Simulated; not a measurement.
```cif
data_mnwse2s2
_symmetry_space_group_name_H-M 'P 1'
_symmetry_Int_Tables_number 1
_cell_length_a 3.3236
_cell_length_b 3.3236
_cell_length_c 48.5572
_cell_angle_alpha 90.000
_cell_angle_beta 90.000
_cell_angle_gamma 120.000
_cell_volume 464.51
loop_
_atom_site_label
_atom_site_type_symbol
_atom_site_fract_x
_atom_site_fract_y
_atom_site_fract_z
_atom_site_occupancy
S1 S 0.66667 0.33333 0.40571 1
Mn2 Mn 0.00000 0.00000 0.43290 1
S3 S 0.33333 0.66667 0.46010 1
Se4 Se 0.00000 0.00000 0.52608 1
W5 W 0.66667 0.33333 0.56018 1
Se6 Se 0.00000 0.00000 0.59429 1
_calc_subject 'The stack of 1T-MnS2 under 2H-WSe2, shifted by two thirds of the diagonal between two gates'
_calc_method 'plane-wave DFT, r2SCAN-D4, built-in PAW (and 1 further level or step)'
_calc_program 'unnamed code'
_calc_settings_of_one_run 'cutoff 500 eV, 24×24×1 k-mesh, Fermi-Dirac occupations, smearing width 0.02585 eV, collinear spin, 2 layers, stack of 1T-MnS2 under 2H-WSe2, shifted by two thirds of the diagonal, gates two, opposite, displacement field 0, PAW set soft 2, distance from the layer to a gate 4 Å, starting moments -0.07 2.96 -0.07 -0 -0 -0 μB'
_calc_cost '9 runs, 38 min in all on 4 threads of Intel Xeon 6975P-C (Granite Rapids), shared host (the runs of this entry)'
_calc_notes 'The run is spin-polarised, with a total moment of 3.00 μB a cell (absolute 3.46). The program’s warnings: dispersion switch in reach, stability check not made and xc potential rough in thin density. Spin-orbit coupling is left out, which matters for the bands of elements this heavy.'
_calc_gap_with_uncharged_gates '0.0949 eV'
_calc_electrostatic_distance_between_the_gates '6.56 Å'
_calc_geometric_distance_between_the_gates '17.2 Å'
_calc_gap_at_5p43_v_nm 'none'
```

[Logs are printed without paths, hosts, clocks, repeated set-up lines and the standing remarks that a program may print on its own settings, such as how far it seeks lower states.]

[Hosts, paths, dates, database ids (printed as entryN), source tags and the programs' standing remarks are cut or masked in the printed files.]

[Maps of the electrostatic potential energy from the program leave out the sawtooth potential of an applied field or a dipole correction, so their vacuum need not be flat; planar profiles and work functions include it.]
